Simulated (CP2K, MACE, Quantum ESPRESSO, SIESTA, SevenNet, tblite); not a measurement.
# Counterpoise by hand: twisted Janus MoSSe/2H-WSe2 double bilayer, 21.79° (84 atoms), CP2K double zeta, PBE+D3(BJ)

The cell holds 84 atoms (14 Mo, 14 S, 42 Se and 14 W). Recipe: Janus MoSSe (a = 3.22 Å) under 2H-WSe2 (a = 3.285 Å), double bilayer, commensurate cell of 7 unit cells a layer, twist 21.79 deg, both strained to the mean lattice constant; facing planes 3.34, 3.3, 3.39 Å apart; 14 Å of vacuum; layers as built, displaced by a Gaussian of 0.01 Å.

Calculated with CP2K 2026.2: PBE+D3(BJ); DZVP-MOLOPT-SR, GTH-PBE potentials, 600 Ry; k-points Γ. All runs use one cell and frozen positions; the face is 64.13 Å².

```
                                              run  free energy (eV)
                                       whole cell        -66753.364
                                 lower part alone        -50139.833
                                 upper part alone        -16611.410
lower part, with the upper part's basis functions        -50139.874
upper part, with the lower part's basis functions        -16611.453
```

**Question.** Find the interaction energy per area with and without counterpoise, and the basis set superposition error of each part.

Worked:

Uncorrected: -66753.364 − (-50139.833) − (-16611.410) = -2.121 eV, or -33.1 meV/Å².

The added functions change the lower part by -50139.874 − (-50139.833) = -0.041 eV and the upper part by -16611.453 − (-16611.410) = -0.043 eV, both downwards, as a larger basis should.

Counterpoise: -66753.364 − (-50139.874) − (-16611.453) = -2.037 eV, or -31.8 meV/Å².

A plane-wave run of the same three cells (Quantum ESPRESSO, PBE+D3(BJ); plane waves, SSSP efficiency, 45/360 Ry; k-points Γ), whose basis doesn't follow the atoms, gives -2.094 eV, or -32.6 meV/Å². The uncorrected value lies 0.4 meV/Å² from it and the corrected one 0.9, on the other side. The dispersion terms, which don't depend on the basis, add -36.4 meV/Å² here and -37.0 in the plane-wave runs, so the programs' settings for them differ; with each taken off, the corrected value is 4.6 against 4.3 meV/Å².

Limits: the two programs also differ in potentials, and the geometry isn't a DFT minimum.

Measured cost of this study's runs, whether or not they are used above (PBE+D3(BJ), k-mesh 1×1×1), on shared hosts:

| program | run | formula | atoms | hardware | runs | wall time |
| --- | --- | --- | --- | --- | --- | --- |
| Quantum ESPRESSO's pw.x | SCF | MoWSe3S | 84 | 4 MPI ranks of Arm Neoverse V1 | 1 | 24 min |
| Quantum ESPRESSO's pw.x | SCF | Mo2WSe4S2 | 63 | 4 MPI ranks of Arm Neoverse V1 | 1 | 13 min |
| Quantum ESPRESSO's pw.x | SCF | WSe2 | 21 | 4 MPI ranks of Arm Neoverse V1 | 1 | 3.4 min |

[Logs are printed without paths, hosts, clocks, repeated set-up lines and the standing remarks that a program may print on its own settings, such as how far it seeks lower states.]

[Hosts, paths, dates, database ids (printed as entryN), source tags and the programs' standing remarks are cut or masked in the printed files.]

[This study's Quantum ESPRESSO runs used version 7.5.]
